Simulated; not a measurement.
Computed results, one entry a study.

```cif
data_rh
_symmetry_space_group_name_H-M 'P 1'
_symmetry_Int_Tables_number 1
_cell_length_a 3.8000
_cell_length_b 2.6870
_cell_length_c 26.0610
_cell_angle_alpha 90.000
_cell_angle_beta 90.000
_cell_angle_gamma 90.000
_cell_volume 266.10
loop_
_atom_site_label
_atom_site_type_symbol
_atom_site_fract_x
_atom_site_fract_y
_atom_site_fract_z
_atom_site_occupancy
Rh1 Rh 0.00000 0.00000 0.34534 1
Rh2 Rh 0.50000 0.50000 0.39690 1
Rh3 Rh 0.00000 0.00000 0.44845 1
Rh4 Rh 0.50000 0.50000 0.50000 1
Rh5 Rh 0.00000 0.00000 0.55155 1
Rh6 Rh 0.50000 0.50000 0.60310 1
Rh7 Rh 0.00000 0.00000 0.65466 1
_calc_subject 'Work function of Rh(110): what the settings cost and change'
_calc_method 'plane-wave DFT, PBE, built-in PAW'
_calc_program 'unnamed code'
_calc_settings_of_one_run 'metal Rh, face 110, setting cutoff 200 eV'
_calc_cost '13 runs, 30 min in all on 2 threads of Arm Neoverse N1, shared host (the runs of this entry)'
_calc_notes 'The program’s warnings: cutoff below recommended, vacuum density over bound and xc potential rough in thin density. Against the finest mesh, 16 points along a, the coarser ones are off by +0.02 (2), -0.01 (4) and +0.00 (7) eV. The program marks the value as in doubt in “cutoff 200 eV”. The ladder’s slabs use the tabulated experimental lattice constant (two decimals; a low-temperature value for the alkali metals).'
_calc_work_function_cutoff_200_ev '5.329 eV'
_calc_work_function_cutoff_420_ev '4.678 eV'
_calc_work_function_cutoff_600_ev '4.679 eV'
_calc_work_function_fermi_dirac_smearing_0p3_ev '4.645 eV'
```

[Logs are printed without paths, hosts, clocks, repeated set-up lines and the standing remarks that a program may print on its own settings, such as how far it seeks lower states.]

[Hosts, paths, dates, database ids (printed as entryN), source tags and the programs' standing remarks are cut or masked in the printed files.]

[Maps of the electrostatic potential energy from the program leave out the sawtooth potential of an applied field or a dipole correction, so their vacuum need not be flat; planar profiles and work functions include it.]
